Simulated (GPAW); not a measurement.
## honeycomb PAs monolayer: work function by functional and basis

Wanted: work functions and dipole of honeycomb PAs monolayer, with the cost of each level. Where a layer proves gapped, the work function hangs on where the smearing puts the Fermi level, and the band edges take its place.

Calculated with GPAW 26.7.0; GPAW, PAW setups; layer in a repeated cell with vacuum, relaxation of atoms and in-plane cell, in the first sound run; inputs show where later runs differ.

## Step 1: The structure

The cell holds 2 atoms: 1 As and 1 P. Its edges and angles: a = 3.440 Å, b = 3.440 Å, c = 17.320 Å, α = 90.0°, β = 90.0°, γ = 120.0°. Vacuum lies along c.

## Step 2: Relaxation

Forces are removed first; all later runs use this geometry.

Contents of run.py:

```python
import json
import numpy as np
from ase import Atoms
from ase.filters import FrechetCellFilter
from ase.optimize import BFGS
from gpaw import GPAW, PW

slab = Atoms(
    ['As', 'P'],
    positions=[
        [1.72000, 0.99304, 8.00000],
        [-0.00000, 1.98608, 9.32000]],
    cell=[[3.44, 0.0, 0.0], [-1.72, 2.97913, 0.0], [0.0, 0.0, 17.32]],
    pbc=[True, True, True])

slab.calc = GPAW(mode=PW(600), xc='PBE', kpts={'size': (9, 9, 1), 'gamma': True},
                 occupations={'name': 'fermi-dirac', 'width': 0.05}, nbands='160%',
                 convergence={'density': 1e-05}, maxiter=200,
                 symmetry={'tolerance': 1e-3}, txt='slab.txt')
result = {}
# The in-plane cell is free; stress needs a cell that repeats along all three vectors
path = []
opt = BFGS(FrechetCellFilter(slab, mask=[1, 1, 0, 0, 0, 1]), maxstep=0.2)
opt.attach(lambda: path.append((slab.get_potential_energy(), slab.positions.tolist(), slab.get_forces().tolist())))
result['relaxed'] = bool(opt.run(fmax=0.02, steps=45))
result['path'] = path
result['cell'] = slab.cell.tolist()
print('in-plane lattice', slab.cell.cellpar().round(4)[[0, 1, 5]])
energy = slab.get_potential_energy()
fermi = slab.calc.get_fermi_level()
v = slab.calc.get_electrostatic_potential().mean((0, 1)) - fermi
n = slab.calc.get_pseudo_density().mean((0, 1))
L = slab.cell[2, 2]
z = np.arange(len(v)) * L / len(v)
low, high = slab.positions[:, 2].min(), slab.positions[:, 2].max()
below, above = np.interp([low - 5.8, high + 5.8], z, v)
slopes = [np.interp(x, z, np.gradient(v, z)) for x in (low - 5.8, high + 5.8)]
eps = np.array([[slab.calc.get_eigenvalues(k, s) for k in range(len(slab.calc.get_ibz_k_points()))]
                for s in range(slab.calc.get_number_of_spins())]) - fermi
top, bottom = eps[eps < 0].max(), eps[eps > 0].min()
dipole = slab.get_dipole_moment()[2]
print(f'energy {energy:.4f} eV, Fermi level {fermi:.4f} eV, dipole {dipole:.5f} e A')
print(f'potential 5.8 A off the faces, from the Fermi level: lower {below:.4f} eV, upper {above:.4f} eV')
print(f'slope of the potential there: lower {slopes[0]:.5f}, upper {slopes[1]:.5f} eV/A')
print(f'nearest levels on the mesh: {top:.4f} and {bottom:.4f} eV')
print('magnetic moment', round(slab.get_magnetic_moment(), 3))
result.update(energy=energy, fermi=fermi, dipole=dipole, below=below, above=above, slopes=slopes, edges=[top, bottom],
              z=z.tolist(), v=v.tolist(), n=n.tolist(), positions=slab.positions.tolist(),
              forces=slab.get_forces(apply_constraint=False).tolist(), moments=slab.get_magnetic_moments().tolist())
json.dump(result, open('result.json', 'w'))
```

Started as:

```console
OMP_NUM_THREADS=1 OPENBLAS_NUM_THREADS=1 python run.py
```

Output:

```text
Step          Energy          fmax
BFGS:    0       -9.894842        0.144852
BFGS:    1       -9.895583        0.108375
BFGS:    2       -9.896277        0.044456
BFGS:    3       -9.896375        0.042308
BFGS:    4       -9.896506        0.012606
in-plane lattice [  3.4581   3.4581 120.    ]
energy -9.8965 eV, Fermi level -2.3192 eV, dipole -0.03647 e A
potential 5.8 A off the faces, from the Fermi level: lower 4.8204 eV, upper 4.9822 eV
slope of the potential there: lower -0.03679, upper -0.03679 eV/A
nearest levels on the mesh: -0.8973 and 0.9390 eV
magnetic moment 0.0
```

Wall time 33 s (1 thread of Intel Xeon at 2.60GHz (Ice Lake), shared host); peak memory 0.24 GiB.

Numbers from this step:

* dipole along the normal: -0.03647 e·Å
* levels nearest the Fermi level on the mesh: -0.8973, 0.9390 eV from the Fermi level

Electrostatic potential energy of an electron (without an applied field's), less the Fermi level, planar mean against z:

z (Å), electrostatic potential energy of an electron (without an applied field's), less the Fermi level, planar mean (eV) and a bar from the least value:
```
      0.0        4.9 ##############################
      0.5        4.9 ##############################
      1.0        4.9 ##############################
      1.5        4.8 ##############################
      2.0        4.8 ##############################
      2.5        4.8 ##############################
      3.0        4.8 ##############################
      3.5        4.8 ##############################
      4.0        4.8 ##############################
      4.5        4.7 ##############################
      5.0        4.7 #############################
      5.5        4.7 #############################
      6.0        4.5 #############################
      6.5        3.9 ############################
      7.0        1.7 #########################
      7.5       -5.8 ##############
      8.0      -15.9 
      8.5       -9.0 ##########
      9.0      -10.7 #######
      9.5      -11.8 ######
     10.0       -0.8 ######################
     10.5        3.6 ############################
     11.0        4.8 ##############################
     11.5        5.0 ##############################
     12.0        5.1 ##############################
     12.5        5.1 ##############################
     13.0        5.1 ##############################
     13.5        5.0 ##############################
     14.0        5.0 ##############################
     14.5        5.0 ##############################
     15.0        5.0 ##############################
     15.5        5.0 ##############################
     16.0        4.9 ##############################
     16.5        4.9 ##############################
     17.0        4.9 ##############################
```

Pseudo valence density, planar mean against z:

z (Å), pseudo valence density, planar mean (e/Å³) and a bar from the least value:
```
     0.00      0.000 
     0.53      0.000 
     0.88      0.000 
     1.41      0.000 
     1.77      0.000 
     2.30      0.000 
     2.83      0.000 
     3.18      0.000 
     3.71      0.000 
     4.24      0.000 
     4.60      0.000 
     5.13      0.001 
     5.48      0.002 
     6.01      0.008 #
     6.54      0.034 ###
     6.89      0.087 ######
     7.42      0.255 ###################
     7.95      0.168 ############
     8.31      0.338 #########################
     8.84      0.405 ##############################
     9.19      0.306 #######################
     9.72      0.263 ###################
    10.25      0.122 #########
    10.60      0.050 ####
    11.13      0.011 #
    11.66      0.002 
    12.02      0.001 
    12.55      0.000 
    12.90      0.000 
    13.43      0.000 
    13.96      0.000 
    14.32      0.000 
    14.85      0.000 
    15.38      0.000 
    15.73      0.000 
    16.26      0.000 
    16.61      0.000 
    17.14      0.000
```

The relaxation lowered the energy of the cell by 0.00166 eV (energies extrapolated to zero smearing; the optimiser's log prints free energies). The largest force left on a free atom is 0.013 eV/Å.

## Step 3: The slab's potential

The work function is the vacuum plateau of the electrostatic potential less the Fermi level; a dipole layer lets the two faces have plateaus of their own.

This step: GPAW, PAW setups; slab in vacuum (GPAW 26.7.0).

Edit run.py of step 2 so:

```diff
@@ -3,4 +3,2 @@
 from ase import Atoms
-from ase.filters import FrechetCellFilter
-from ase.optimize import BFGS
 from gpaw import GPAW, PW
@@ -10,20 +8,13 @@
     positions=[
-        [1.72000, 0.99304, 8.00000],
-        [-0.00000, 1.98608, 9.32000]],
-    cell=[[3.44, 0.0, 0.0], [-1.72, 2.97913, 0.0], [0.0, 0.0, 17.32]],
-    pbc=[True, True, True])
+        [1.72905, 0.99826, 8.00000],
+        [-0.00000, 1.99653, 9.32325]],
+    cell=[[3.4581, 0.0, 0.0], [-1.72905, 2.9948, 0.0], [0.0, 0.0, 17.3232]],
+    pbc=[True, True, False])
 
-slab.calc = GPAW(mode=PW(600), xc='PBE', kpts={'size': (9, 9, 1), 'gamma': True},
+slab.calc = GPAW(mode=PW(400), xc='PBE', kpts={'size': (9, 9, 1), 'gamma': True},
                  occupations={'name': 'fermi-dirac', 'width': 0.05}, nbands='160%',
                  convergence={'density': 1e-05}, maxiter=200,
+                 poissonsolver={'dipolelayer': 'xy'},
                  symmetry={'tolerance': 1e-3}, txt='slab.txt')
 result = {}
-# The in-plane cell is free; stress needs a cell that repeats along all three vectors
-path = []
-opt = BFGS(FrechetCellFilter(slab, mask=[1, 1, 0, 0, 0, 1]), maxstep=0.2)
-opt.attach(lambda: path.append((slab.get_potential_energy(), slab.positions.tolist(), slab.get_forces().tolist())))
-result['relaxed'] = bool(opt.run(fmax=0.02, steps=45))
-result['path'] = path
-result['cell'] = slab.cell.tolist()
-print('in-plane lattice', slab.cell.cellpar().round(4)[[0, 1, 5]])
 energy = slab.get_potential_energy()
```

Output:

```text
energy -9.8941 eV, Fermi level -2.3177 eV, dipole -0.02833 e A
potential 5.8 A off the faces, from the Fermi level: lower 4.6524 eV, upper 5.1472 eV
slope of the potential there: lower -0.00001, upper -0.00000 eV/A
nearest levels on the mesh: -0.9006 and 0.9355 eV
magnetic moment 0.0
```

The job ended after 6.2 s (1 thread; peak memory 0.16 GiB).

Numbers from this step:

```yaml
dipole_along_the_normal: -0.02833 e·Å
levels_nearest_the_fermi_level_on_the_mesh: -0.9006, 0.9355 eV from the Fermi level
upper_work_function: 5.147 eV
lower_work_function: 4.652 eV
upper_ionisation_energy: 6.048 eV
```

The electrostatic potential energy of an electron (without an applied field's), less the Fermi level, planar mean by z:

z (Å), electrostatic potential energy of an electron (without an applied field's), less the Fermi level, planar mean (eV) and a bar from the least value:
```
        0        4.9 ##############################
        1        4.7 #############################
        2        4.7 #############################
        3        4.7 #############################
        4        4.7 #############################
        5        4.6 #############################
        6        4.5 #############################
        7        1.7 #########################
        8      -15.9 
        9      -10.6 ########
       10       -0.9 #####################
       11        4.8 #############################
       12        5.1 ##############################
       13        5.1 ##############################
       14        5.1 ##############################
       15        5.1 ##############################
       16        5.1 ##############################
       17        5.1 ##############################
```

The pseudo valence density, planar mean by z:

```csv
z (Å),"pseudo valence density, planar mean (e/Å³)"
4,3.7e-5
5,5.2e-4
6,0.00797
7,0.115
8,0.175
9,0.366
10,0.199
11,0.0168
12,9.8e-4
13,5.7e-5
14,4.3e-6
```

The layer is gapped, so the Fermi level lies somewhere inside the gap, set by smearing and numerics, and these work functions are no property of the material; the band edges below the vacuum level are. The potential is flat to 9.0e-6 eV/Å where it is read, so the vacuum is wide enough.

## Step 4: Self-consistent run: xc = "revPBE"

The same geometry under revPBE, to see how far the functional moves the levels against the vacuum.

Edit run.py of step 3 so:

```diff
@@ -13,3 +13,3 @@
 
-slab.calc = GPAW(mode=PW(400), xc='PBE', kpts={'size': (9, 9, 1), 'gamma': True},
+slab.calc = GPAW(mode=PW(400), xc='revPBE', kpts={'size': (9, 9, 1), 'gamma': True},
                  occupations={'name': 'fermi-dirac', 'width': 0.05}, nbands='160%',
```

Output:

```text
energy -9.3958 eV, Fermi level -2.2166 eV, dipole -0.02923 e A
potential 5.8 A off the faces, from the Fermi level: lower 4.5376 eV, upper 5.0482 eV
slope of the potential there: lower -0.00001, upper -0.00000 eV/A
nearest levels on the mesh: -0.9246 and 0.9594 eV
magnetic moment 0.0
```

The job ended after 6.1 s (1 thread; peak memory 0.16 GiB).

Numbers from this step:

| Property | Result |
| --- | --- |
| dipole along the normal | -0.02923 e·Å |
| levels nearest the Fermi level on the mesh | -0.9246, 0.9594 eV from the Fermi level |
| upper work function | 5.048 eV |
| lower work function | 4.538 eV |
| upper ionisation energy | 5.973 eV |

The electrostatic potential energy of an electron (without an applied field's), less the Fermi level, planar mean by z:

z (Å), electrostatic potential energy of an electron (without an applied field's), less the Fermi level, planar mean (eV) and a bar from the least value:
```
      0.0        4.8 ##############################
      0.5        4.5 #############################
      1.0        4.5 #############################
      1.5        4.5 #############################
      2.0        4.5 #############################
      2.5        4.5 #############################
      3.0        4.5 #############################
      3.5        4.5 #############################
      4.0        4.5 #############################
      4.5        4.5 #############################
      5.0        4.5 #############################
      5.5        4.5 #############################
      6.0        4.3 #############################
      6.5        3.8 ############################
      7.0        1.6 #########################
      7.5       -5.9 ##############
      8.0      -16.0 
      8.5       -9.2 ##########
      9.0      -10.7 ########
      9.5      -11.9 ######
     10.0       -0.9 #####################
     10.5        3.6 ############################
     11.0        4.7 #############################
     11.5        5.0 ##############################
     12.0        5.0 ##############################
     12.5        5.0 ##############################
     13.0        5.0 ##############################
     13.5        5.0 ##############################
     14.0        5.0 ##############################
     14.5        5.0 ##############################
     15.0        5.0 ##############################
     15.5        5.0 ##############################
     16.0        5.0 ##############################
     16.5        5.0 ##############################
     17.0        5.0 ##############################
```

Table of pseudo valence density, planar mean by z:

z (Å), pseudo valence density, planar mean (e/Å³) and a bar from the least value:
```
     0.00      0.000 
     0.43      0.000 
     0.87      0.000 
     1.30      0.000 
     1.95      0.000 
     2.38      0.000 
     2.82      0.000 
     3.25      0.000 
     3.68      0.000 
     4.11      0.000 
     4.55      0.000 
     4.98      0.000 
     5.63      0.003 
     6.06      0.009 #
     6.50      0.030 ##
     6.93      0.095 #######
     7.36      0.236 ##################
     7.80      0.212 ################
     8.23      0.287 ######################
     8.88      0.399 ##############################
     9.31      0.272 ####################
     9.74      0.261 ####################
    10.18      0.144 ###########
    10.61      0.049 ####
    11.04      0.014 #
    11.48      0.004 
    12.13      0.001 
    12.56      0.000 
    12.99      0.000 
    13.43      0.000 
    13.86      0.000 
    14.29      0.000 
    14.72      0.000 
    15.16      0.000 
    15.81      0.000 
    16.24      0.000 
    16.67      0.000 
    17.11      0.000
```

Force by atom:

```csv
atom,x (eV/Å),y (eV/Å),z (eV/Å),size
As1,0.0000,0.0000,-0.0619,0.0619
P2,0.0000,0.0000,0.0619,0.0619
```

The highest filled level lies 0.925 eV under the Fermi level, so the ionisation energy from the upper face is 5.048 + 0.925 = 5.973 eV, against 6.048 eV in the base run.

## Step 5: Self-consistent run: xc = "vdW-DF2"

The same geometry under vdW-DF2, to see how far the functional moves the levels against the vacuum (the van der Waals functionals take revPBE setups).

Edit run.py of step 4 so:

```diff
@@ -13,3 +13,3 @@
 
-slab.calc = GPAW(mode=PW(400), xc='revPBE', kpts={'size': (9, 9, 1), 'gamma': True},
+slab.calc = GPAW(mode=PW(400), xc='vdW-DF2', kpts={'size': (9, 9, 1), 'gamma': True},
                  occupations={'name': 'fermi-dirac', 'width': 0.05}, nbands='160%',
```

Output:

```text
energy -99.3818 eV, Fermi level -2.6036 eV, dipole -0.02882 e A
potential 5.8 A off the faces, from the Fermi level: lower 5.0082 eV, upper 5.5119 eV
slope of the potential there: lower -0.00040, upper 0.00021 eV/A
nearest levels on the mesh: -0.8767 and 0.8396 eV
magnetic moment 0.0
```

Run time: 13 s. Hardware: 1 thread; peak memory 0.27 GiB.

This step gave:

| Item | Value |
| --- | --- |
| dipole along the normal | -0.02882 e·Å |
| levels nearest the Fermi level on the mesh | -0.8767, 0.8396 eV from the Fermi level |
| upper work function | 5.512 eV |
| lower work function | 5.008 eV |
| upper ionisation energy | 6.389 eV |

The highest filled level lies 0.877 eV under the Fermi level, so the ionisation energy from the upper face is 5.512 + 0.877 = 6.389 eV, against 6.048 eV in the base run.

## Step 6: OptPBE vdW: xc = "optPBE-vdW"

The same geometry under optPBE-vdW, to see how far the functional moves the levels against the vacuum (the van der Waals functionals take revPBE setups).

Edit run.py of step 5 so:

```diff
@@ -13,3 +13,3 @@
 
-slab.calc = GPAW(mode=PW(400), xc='vdW-DF2', kpts={'size': (9, 9, 1), 'gamma': True},
+slab.calc = GPAW(mode=PW(400), xc='optPBE-vdW', kpts={'size': (9, 9, 1), 'gamma': True},
                  occupations={'name': 'fermi-dirac', 'width': 0.05}, nbands='160%',
```

Output:

```text
energy -26.7937 eV, Fermi level -2.4602 eV, dipole -0.02808 e A
potential 5.8 A off the faces, from the Fermi level: lower 4.8396 eV, upper 5.3302 eV
slope of the potential there: lower -0.00002, upper 0.00000 eV/A
nearest levels on the mesh: -0.9264 and 0.9628 eV
magnetic moment 0.0
```

The job ended after 13 s (1 thread; peak memory 0.27 GiB).

Numbers from this step:

```
dipole along the normal                    : -0.02808 e·Å
levels nearest the Fermi level on the mesh : -0.9264, 0.9628 eV from the Fermi level
upper work function                        : 5.330 eV
lower work function                        : 4.840 eV
upper ionisation energy                    : 6.257 eV
```

Table of electrostatic potential energy of an electron (without an applied field's), less the Fermi level, planar mean by z:

```csv
z (Å),"electrostatic potential energy of an electron (without an applied field's), less the Fermi level, planar mean (eV)"
0.0,5.08
0.5,4.84
1.0,4.84
1.5,4.84
2.0,4.84
2.5,4.84
3.0,4.84
3.5,4.84
4.0,4.84
4.5,4.83
5.0,4.82
5.5,4.78
6.0,4.62
6.5,4.03
7.0,1.80
7.5,-5.79
8.0,-15.9
8.5,-9.07
9.0,-10.6
9.5,-11.8
10.0,-0.829
10.5,3.73
11.0,4.92
11.5,5.22
12.0,5.30
12.5,5.32
13.0,5.33
13.5,5.33
14.0,5.33
14.5,5.33
15.0,5.33
15.5,5.33
16.0,5.33
16.5,5.33
17.0,5.29
```

The highest filled level lies 0.926 eV under the Fermi level, so the ionisation energy from the upper face is 5.330 + 0.926 = 6.257 eV, against 6.048 eV in the base run.

## Step 7: Self-consistent run: xc = "LDA"

The same geometry under LDA, to see how far the functional moves the levels against the vacuum.

Edit run.py of step 6 so:

```diff
@@ -13,3 +13,3 @@
 
-slab.calc = GPAW(mode=PW(400), xc='optPBE-vdW', kpts={'size': (9, 9, 1), 'gamma': True},
+slab.calc = GPAW(mode=PW(400), xc='LDA', kpts={'size': (9, 9, 1), 'gamma': True},
                  occupations={'name': 'fermi-dirac', 'width': 0.05}, nbands='160%',
```

Output:

```text
energy -10.9941 eV, Fermi level -2.5824 eV, dipole -0.02530 e A
potential 5.8 A off the faces, from the Fermi level: lower 4.9405 eV, upper 5.3826 eV
slope of the potential there: lower -0.00000, upper -0.00001 eV/A
nearest levels on the mesh: -0.8494 and 0.8880 eV
magnetic moment 0.0
```

Elapsed: 5.3 s, on 1 thread; peak memory 0.15 GiB.

Numbers from this step:

| Property | Result |
| --- | --- |
| dipole along the normal | -0.02530 e·Å |
| levels nearest the Fermi level on the mesh | -0.8494, 0.8880 eV from the Fermi level |
| upper work function | 5.383 eV |
| lower work function | 4.941 eV |
| upper ionisation energy | 6.232 eV |

The highest filled level lies 0.849 eV under the Fermi level, so the ionisation energy from the upper face is 5.383 + 0.849 = 6.232 eV, against 6.048 eV in the base run.

[end of part 1 of 2]

[Logs are printed without paths, hosts, clocks, repeated set-up lines and the standing remarks that a program may print on its own settings, such as how far it seeks lower states.]

[Hosts, paths, dates, database ids (printed as entryN), source tags and the programs' standing remarks are cut or masked in the printed files.]
